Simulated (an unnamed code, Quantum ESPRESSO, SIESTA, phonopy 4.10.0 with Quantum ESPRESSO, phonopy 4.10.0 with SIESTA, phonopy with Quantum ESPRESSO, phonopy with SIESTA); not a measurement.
# SrHf (Pm-3m): converging finite-displacement phonons

Aim: how the phonons of SrHf (Pm-3m) from displaced cells move with one setting.

Main program and level: Quantum ESPRESSO 7.5; DFT LDA, plane waves, GBRV ultrasoft pseudopotentials (first level).

Most raw output is cut from this account.

The structure was built from a prototype and need not be the compound's stable phase.

**1. The starting structure**

The structure is cubic, space group Pm-3m (No. 221). The conventional cell has a = 4.188 Å, b = 4.188 Å, c = 4.188 Å, α = 90.00°, β = 90.00°, γ = 90.00°. Hf has 8 Sr at 3.63 Å nearest. Nearest to Sr lie 8 Hf at 3.63 Å. Farther neighbours are not listed.

**2. A probe with smearing**

A cheap run with smearing and empty bands tells whether the crystal has a gap, which sets the smearing width and the k meshes later on.

This step: DFT LDA, scalar-relativistic, plane waves, PAW; PAW set soft_1 (unnamed code).

Contents of input.yaml:

```yaml
crystal:
  lattice:
    - [4.18762419, 0.0, 0.0]
    - [0.0, 4.18762419, 0.0]
    - [0.0, 0.0, 4.18762419]
  atoms:
    - { symbol: Hf, position: [0.0, 0.0, 0.0] }
    - { symbol: Sr, position: [0.5, 0.5, 0.5] }
kpoints:
  mp_grid: { grid: [4, 4, 4] }
hamiltonian:
  xc: lda
  pseudopotentials: { kind: paw, paw: { folder: soft_1 }, xc_functional: pbe }
scf:
  occupations: { method: gaussian, width: 0.1 }
output:
  forces: true
  stress: true
  eigenvalues: true
```

Command:

```sh
> dft run input.yaml --threads 2 --pin off --max-ram 5120MiB --backend cpu --events-out ev --progress --plain --runs-dir out
```

It took 0.85 s on 2 threads of Arm Neoverse V1, shared host; peak memory 0.3 GiB; 1.5 s of CPU time.

Numbers from this step:

- pressure: -6.761 GPa
- volume per atom: 36.72 Å³
- gap on the k-mesh: 0 eV

No gap opens on this mesh, so smearing is kept; the start stands at -6.8 GPa.

**3. Relaxing the cell, Quantum ESPRESSO LDA**

A level has its own equilibrium cell, which is sought here; levels that aren't relaxed below take the first one's cell. Plane waves with GBRV ultrasoft potentials: the basis doesn't move with the atoms and converges with the cutoff.

This step: DFT LDA, plane waves, GBRV ultrasoft pseudopotentials (Quantum ESPRESSO 7.5).

Contents of relax.py:

```python
import os
import numpy as np
from ase.io import read, write
from ase.calculators.espresso import Espresso, EspressoProfile
from ase.constraints import FixSymmetry
from ase.optimize import BFGS
from ase.filters import FrechetCellFilter

def calculator(label):
    return Espresso(profile=EspressoProfile(command='mpirun -n 2 pw.x -nk 2', pseudo_dir=os.path.abspath('pseudo')), directory=label,
                    pseudopotentials={'Hf': 'Hf.upf', 'Sr': 'Sr.upf'}, kpts=(10, 10, 10),
                    input_data=dict(ecutwfc=54.0, ecutrho=324.0, occupations='smearing', smearing='fd', degauss=0.00735, conv_thr=1e-10,
                                    mixing_beta=0.7, electron_maxstep=200, tprnfor=True, tstress=True))

atoms = read('POSCAR')
atoms.set_constraint(FixSymmetry(atoms, symprec=1e-3))
atoms.calc = calculator('relax')
opt = BFGS(FrechetCellFilter(atoms), trajectory='relax.traj')
if not opt.run(fmax=0.002, steps=80):
    raise RuntimeError('relaxation not converged')
print('cell', atoms.cell.cellpar().round(4), 'volume per atom', round(atoms.get_volume() / len(atoms), 4))
```

Contents of POSCAR:

```
Hf Sr
 1.0000000000000000
     4.1876241900000002    0.0000000000000000    0.0000000000000000
     0.0000000000000000    4.1876241900000002    0.0000000000000000
     0.0000000000000000    0.0000000000000000    4.1876241900000002
 Hf  Sr 
   1   1
Direct
  0.0000000000000000  0.0000000000000000  0.0000000000000000
  0.5000000000000000  0.5000000000000000  0.5000000000000000
```

Command:

```sh
> python relax.py
```

Step by step:

| step | energy less that of the first step (eV) | volume (Å³) |
| --- | --- | --- |
| 1 | 0.0000 | 73.43 |
| 2 | -0.0885 | 71.15 |
| 3 | -0.3746 | 54.30 |
| 4 | -0.3926 | 57.55 |
| 5 | -0.3929 | 57.13 |

| conventional cell, symmetrised | before | after | change |
| --- | --- | --- | --- |
| a (Å) | 4.188 | 3.851 | -8.0 % |
| b (Å) | 4.188 | 3.851 | -8.0 % |
| c (Å) | 4.188 | 3.851 | -8.0 % |
| volume (Å³/atom) | 36.72 | 28.56 | -22.2 % |

Final coordinates:

```
Hf Sr
1.0
     3.85133    0.00000    0.00000
     0.00000    3.85133    0.00000
     0.00000    0.00000    3.85133
Hf Sr
1 1
Direct
  0.00000 0.00000 0.00000
  0.50000 0.50000 0.50000
```

Worked out from the results:

```yaml
volume_per_atom: 28.56 Å³
```

The cutoff is raised for this step, since the stress converges more slowly than the forces and a low one would shrink the cell.

**4. Forces on displaced atoms, Quantum ESPRESSO LDA (own cell)**

At the zone centre all cells move alike, so single atoms of the unit cell are moved, by 0.02 Å along the few directions that symmetry leaves unlike. A plane-wave run of another program serves as the yardstick of the series.

Contents of forces.py:

```python
import os
import numpy as np
from ase.io import read, write
from ase.calculators.espresso import Espresso, EspressoProfile
from glob import glob

def calculator(label):
    return Espresso(profile=EspressoProfile(command='mpirun -n 2 pw.x -nk 2', pseudo_dir=os.path.abspath('pseudo')), directory=label,
                    pseudopotentials={'Hf': 'Hf.upf', 'Sr': 'Sr.upf'}, kpts=(10, 10, 10),
                    input_data=dict(ecutwfc=40.0, ecutrho=240.0, occupations='smearing', smearing='fd', degauss=0.00735, conv_thr=1e-10,
                                    mixing_beta=0.7, electron_maxstep=200, tprnfor=True, tstress=False))

forces = []
for name in sorted(glob('POSCAR-*')):
    atoms = read(name, format='vasp')
    atoms.calc = calculator(name.replace('POSCAR', 'disp'))
    forces.append(atoms.get_forces())
    print(name, 'energy', round(atoms.get_potential_energy(), 6), 'eV  largest force', round(float(abs(forces[-1]).max()), 5), 'eV/A', flush=True)
np.save('forces.npy', np.array(forces))
```

Contents of POSCAR:

```
Hf Sr
 1.0000000000000000
     3.8513327999999998    0.0000000000000000    0.0000000000000000
     0.0000000000000000    3.8513327999999998    0.0000000000000000
     0.0000000000000000    0.0000000000000000    3.8513327999999998
 Hf  Sr 
   1   1
Direct
  0.0000000000000000  0.0000000000000000  0.0000000000000000
  0.5000000000000000  0.5000000000000000  0.5000000000000000
```

Contents of displace.py:

```python
import phonopy
from phonopy.interface.calculator import read_crystal_structure, write_supercells_with_displacements

cell, info = read_crystal_structure('POSCAR', interface_mode='vasp')
ph = phonopy.Phonopy(cell, supercell_matrix=[1, 1, 1], primitive_matrix='P')
ph.generate_displacements(distance=0.02)
write_supercells_with_displacements('vasp', ph.supercell, ph.supercells_with_displacements)
ph.save('phonopy_disp.yaml')
print(len(ph.supercells_with_displacements), 'displaced supercells of', len(ph.supercell), 'atoms')
```

Command:

```sh
> python displace.py
> python forces.py
```

The largest force component is 0.073 eV/Å. The forces are taken at 40 Ry, well under the cutoff of the relaxation, so they carry a larger basis error.

**5. Force constants by phonopy, Quantum ESPRESSO LDA (own cell)**

Forces over shifts give the constants, symmetry fills in the rest, and the drift of the forces is removed so that the acoustic modes vanish at Γ.

Contents of phonons.py:

```python
import numpy as np
import phonopy

ph = phonopy.load('phonopy_disp.yaml', produce_fc=False, is_nac=False)
f = np.load('forces.npy')
ph.forces = f - f.mean(axis=1, keepdims=True)
ph.produce_force_constants()
ph.symmetrize_force_constants()
ph.run_qpoints([[0, 0, 0]])
print('THz', np.round(ph.qpoints.frequencies[0], 3))
ph.set_irreps([0, 0, 0], degeneracy_tolerance=0.05)
ph.show_irreps()
```

Command:

```sh
> python phonons.py
```

Worked out from the results:

| Quantity | Value |
| --- | --- |
| highest optical zone-centre mode (no LO-TO term) | 129.8 cm⁻¹ |
| lowest optical zone-centre mode | 129.8 cm⁻¹ |

No LO-TO term; unit eigenvectors of the mass-weighted matrix. Modes at Γ, with each element's share of the kinetic energy:

| mode | frequency (cm⁻¹) | symmetry | Hf % | Sr % |
| --- | --- | --- | --- | --- |
| 1 | 0.0 | T1u | 67 | 33 |
| 2 | 0.0 | T1u | 67 | 33 |
| 3 | 0.0 | T1u | 67 | 33 |
| 4 | 129.8 | T1u | 33 | 67 |
| 5 | 129.8 | T1u | 33 | 67 |
| 6 | 129.8 | T1u | 33 | 67 |

Displacements in mode 6 (129.8 cm⁻¹), the largest set to 1:
```
Hf1 -0.49  0.00  0.00
Sr2  1.00  0.00  0.00
```

The lowest optical mode at Γ lies at 130 cm⁻¹.

**6. Forces on displaced atoms, basis TZP**

Each added shell lets the density follow the moving atom better, at a higher cost. Strictly confined atomic orbitals (TZP) keep the basis small; forces then carry an error of the basis and a ripple from the real-space grid.

This step: DFT LDA, numerical atomic orbitals (TZP), PseudoDojo norm-conserving pseudopotentials converted to PSML (SIESTA 5.4.2).

Contents of forces.py:

```python
import os
import numpy as np
from ase.io import read, write
from ase.units import Rydberg
from ase.calculators.siesta import Siesta
from ase.calculators.siesta.parameters import Species
from glob import glob

def calculator(label):
    return Siesta(label='siesta', directory=label, command='mpirun -n 2 siesta < PREFIX.fdf > PREFIX.out', xc='PW92', basis_set='TZP',
                  energy_shift=0.01 * Rydberg, mesh_cutoff=800 * Rydberg, spin='non-polarized', pseudo_path=os.path.abspath('pseudo'), symlink_pseudos=True,
                  species=[Species(symbol=e, basis_set='TZP', pseudopotential=e + '.psml') for e in ['Hf', 'Sr']],
                  fdf_arguments={'kgrid.MonkhorstPack': ['12 0 0 0.0', '0 12 0 0.0', '0 0 12 0.0'], 'SCF.DM.Tolerance': 1e-6, 'MaxSCFIterations': 200, 'SCF.MustConverge': True,
                                 'ElectronicTemperature': '0.1 eV', 'SCF.Mixer.Weight': 0.2, 'SCF.Mixer.History': 8, 'Diag.ParallelOverK': True,
                                 'Grid.CellSampling': ['0.5 0.5 0.0', '0.5 0.0 0.5', '0.0 0.5 0.5']})

forces = []
for name in sorted(glob('POSCAR-*')):
    atoms = read(name, format='vasp')
    atoms.calc = calculator(name.replace('POSCAR', 'disp'))
    forces.append(atoms.get_forces())
    print(name, 'energy', round(atoms.get_potential_energy(), 6), 'eV  largest force', round(float(abs(forces[-1]).max()), 5), 'eV/A', flush=True)
np.save('forces.npy', np.array(forces))
```

POSCAR is that of step 4.

displace.py is that of step 4.

Command:

```sh
> python displace.py
> python forces.py
```

The largest force component is 0.12 eV/Å.

**7. Force constants by phonopy, basis TZP**

phonons.py is that of step 5.

Command:

```sh
> python phonons.py
```

The highest optical mode goes from 130 cm⁻¹ in the first run to 169 cm⁻¹ in the same cell.

**8. Side by side: Quantum ESPRESSO LDA GBRV ultrasoft 40 (own cell) and SIESTA LDA TZP**

Both runs label their modes, so like is set beside like.

Numbers from this step:

| Quantity | Value |
| --- | --- |
| root-mean-square difference | 38.69 cm⁻¹ |
| largest difference | 38.69 cm⁻¹ |

Optical modes, paired by symmetry label. Frequencies side by side, by row:

| q (reciprocal lattice) | mode | Quantum ESPRESSO LDA GBRV ultrasoft 40 (own cell) (cm⁻¹) | SIESTA LDA TZP (cm⁻¹) |
| --- | --- | --- | --- |
| 0 0 0 | 4 | 129.8 | 168.5 |
| 0 0 0 | 5 | 129.8 | 168.5 |
| 0 0 0 | 6 | 129.8 | 168.5 |

The largest difference on the solved modes is 38.7 cm⁻¹, 30 % of the first level's highest frequency, on a mode that goes from 130 to 169 cm⁻¹.

**9. Forces on displaced atoms, basis SZ**

Strictly confined atomic orbitals (SZ) keep the basis small; forces then carry an error of the basis and a ripple from the real-space grid.

This step: DFT LDA, numerical atomic orbitals (SZ), PseudoDojo norm-conserving pseudopotentials converted to PSML (SIESTA 5.4.2).

Changes to forces.py since step 6:

```diff
@@ -9,5 +9,5 @@
 def calculator(label):
-    return Siesta(label='siesta', directory=label, command='mpirun -n 2 siesta < PREFIX.fdf > PREFIX.out', xc='PW92', basis_set='TZP',
+    return Siesta(label='siesta', directory=label, command='mpirun -n 2 siesta < PREFIX.fdf > PREFIX.out', xc='PW92', basis_set='SZ',
                   energy_shift=0.01 * Rydberg, mesh_cutoff=800 * Rydberg, spin='non-polarized', pseudo_path=os.path.abspath('pseudo'), symlink_pseudos=True,
-                  species=[Species(symbol=e, basis_set='TZP', pseudopotential=e + '.psml') for e in ['Hf', 'Sr']],
+                  species=[Species(symbol=e, basis_set='SZ', pseudopotential=e + '.psml') for e in ['Hf', 'Sr']],
                   fdf_arguments={'kgrid.MonkhorstPack': ['12 0 0 0.0', '0 12 0 0.0', '0 0 12 0.0'], 'SCF.DM.Tolerance': 1e-6, 'MaxSCFIterations': 200, 'SCF.MustConverge': True,
```

POSCAR is that of step 6.

displace.py is that of step 6.

Command:

```sh
> python displace.py
> python forces.py
```

The largest force component is 0.12 eV/Å.

**10. From forces to phonons, basis SZ**

phonons.py is that of step 7.

Command:

```sh
> python phonons.py
```

The highest optical mode goes from 130 cm⁻¹ in the first run to 165 cm⁻¹ in the same cell.

**11. Side by side: Quantum ESPRESSO LDA GBRV ultrasoft 40 (own cell) and SIESTA LDA SZ**

Numbers from this step:

| Property | Result |
| --- | --- |
| root-mean-square difference | 35.32 cm⁻¹ |
| largest difference | 35.32 cm⁻¹ |

Optical modes, paired by symmetry label. Frequencies side by side, by row:

| q (reciprocal lattice) | mode | Quantum ESPRESSO LDA GBRV ultrasoft 40 (own cell) (cm⁻¹) | SIESTA LDA SZ (cm⁻¹) |
| --- | --- | --- | --- |
| 0 0 0 | 4 | 129.8 | 165.1 |
| 0 0 0 | 5 | 129.8 | 165.1 |
| 0 0 0 | 6 | 129.8 | 165.1 |

The largest difference on the solved modes is 35.3 cm⁻¹, 27 % of the first level's highest frequency, on a mode that goes from 130 to 165 cm⁻¹.

**12. Displaced cells, basis SZP**

Strictly confined atomic orbitals (SZP) keep the basis small; forces then carry an error of the basis and a ripple from the real-space grid.

This step: DFT LDA, numerical atomic orbitals (SZP), PseudoDojo norm-conserving pseudopotentials converted to PSML (SIESTA 5.4.2).

Changes to forces.py since step 9:

```diff
@@ -9,5 +9,5 @@
 def calculator(label):
-    return Siesta(label='siesta', directory=label, command='mpirun -n 2 siesta < PREFIX.fdf > PREFIX.out', xc='PW92', basis_set='SZ',
+    return Siesta(label='siesta', directory=label, command='mpirun -n 2 siesta < PREFIX.fdf > PREFIX.out', xc='PW92', basis_set='SZP',
                   energy_shift=0.01 * Rydberg, mesh_cutoff=800 * Rydberg, spin='non-polarized', pseudo_path=os.path.abspath('pseudo'), symlink_pseudos=True,
-                  species=[Species(symbol=e, basis_set='SZ', pseudopotential=e + '.psml') for e in ['Hf', 'Sr']],
+                  species=[Species(symbol=e, basis_set='SZP', pseudopotential=e + '.psml') for e in ['Hf', 'Sr']],
                   fdf_arguments={'kgrid.MonkhorstPack': ['12 0 0 0.0', '0 12 0 0.0', '0 0 12 0.0'], 'SCF.DM.Tolerance': 1e-6, 'MaxSCFIterations': 200, 'SCF.MustConverge': True,
```

POSCAR is that of step 9.

displace.py is that of step 9.

Command:

```sh
> python displace.py
> python forces.py
```

The largest force component is 0.12 eV/Å.

**13. From forces to phonons, basis SZP**

phonons.py is that of step 10.

Command:

```sh
> python phonons.py
```

The highest optical mode goes from 130 cm⁻¹ in the first run to 167 cm⁻¹ in the same cell.

**14. Side by side: Quantum ESPRESSO LDA GBRV ultrasoft 40 (own cell) and SIESTA LDA SZP**

Numbers from this step:

```yaml
root_mean_square_difference: 37.65 cm⁻¹
largest_difference: 37.65 cm⁻¹
```

Optical modes, paired by symmetry label. Frequencies side by side, by row:

| q (reciprocal lattice) | mode | Quantum ESPRESSO LDA GBRV ultrasoft 40 (own cell) (cm⁻¹) | SIESTA LDA SZP (cm⁻¹) |
| --- | --- | --- | --- |
| 0 0 0 | 4 | 129.8 | 167.5 |
| 0 0 0 | 5 | 129.8 | 167.5 |
| 0 0 0 | 6 | 129.8 | 167.5 |

The largest difference on the solved modes is 37.6 cm⁻¹, 29 % of the first level's highest frequency, on a mode that goes from 130 to 167 cm⁻¹.

**15. Forces on displaced atoms, basis DZ**

Strictly confined atomic orbitals (DZ) keep the basis small; forces then carry an error of the basis and a ripple from the real-space grid.

This step: DFT LDA, numerical atomic orbitals (DZ), PseudoDojo norm-conserving pseudopotentials converted to PSML (SIESTA 5.4.2).

Changes to forces.py since step 12:

```diff
@@ -9,5 +9,5 @@
 def calculator(label):
-    return Siesta(label='siesta', directory=label, command='mpirun -n 2 siesta < PREFIX.fdf > PREFIX.out', xc='PW92', basis_set='SZP',
+    return Siesta(label='siesta', directory=label, command='mpirun -n 2 siesta < PREFIX.fdf > PREFIX.out', xc='PW92', basis_set='DZ',
                   energy_shift=0.01 * Rydberg, mesh_cutoff=800 * Rydberg, spin='non-polarized', pseudo_path=os.path.abspath('pseudo'), symlink_pseudos=True,
-                  species=[Species(symbol=e, basis_set='SZP', pseudopotential=e + '.psml') for e in ['Hf', 'Sr']],
+                  species=[Species(symbol=e, basis_set='DZ', pseudopotential=e + '.psml') for e in ['Hf', 'Sr']],
                   fdf_arguments={'kgrid.MonkhorstPack': ['12 0 0 0.0', '0 12 0 0.0', '0 0 12 0.0'], 'SCF.DM.Tolerance': 1e-6, 'MaxSCFIterations': 200, 'SCF.MustConverge': True,
```

POSCAR is that of step 12.

displace.py is that of step 12.

Command:

```sh
> python displace.py
> python forces.py
```

The largest force component is 0.14 eV/Å.

**16. Force constants by phonopy, basis DZ**

phonons.py is that of step 13.

Command:

```sh
> python phonons.py
```

The highest optical mode goes from 130 cm⁻¹ in the first run to 180 cm⁻¹ in the same cell.

**17. The two compared: Quantum ESPRESSO LDA GBRV ultrasoft 40 (own cell) and SIESTA LDA DZ**

Worked out from the results:

- root-mean-square difference: 50.07 cm⁻¹
- largest difference: 50.07 cm⁻¹

Optical modes, paired by symmetry label. Frequencies side by side, by row:

| q (reciprocal lattice) | mode | Quantum ESPRESSO LDA GBRV ultrasoft 40 (own cell) (cm⁻¹) | SIESTA LDA DZ (cm⁻¹) |
| --- | --- | --- | --- |
| 0 0 0 | 4 | 129.8 | 179.9 |
| 0 0 0 | 5 | 129.8 | 179.9 |
| 0 0 0 | 6 | 129.8 | 179.9 |

The largest difference on the solved modes is 50.1 cm⁻¹, 39 % of the first level's highest frequency, on a mode that goes from 130 to 180 cm⁻¹.

(Continued in part 2 of 2.)

[Host names and launcher messages were left out of these logs when they were recorded.]

[Logs are printed without paths, hosts, clocks, repeated set-up lines and the standing remarks that a program may print on its own settings, such as how far it seeks lower states.]

[Hosts, paths, dates, database ids (printed as entryN), source tags and the programs' standing remarks are cut or masked in the printed files.]
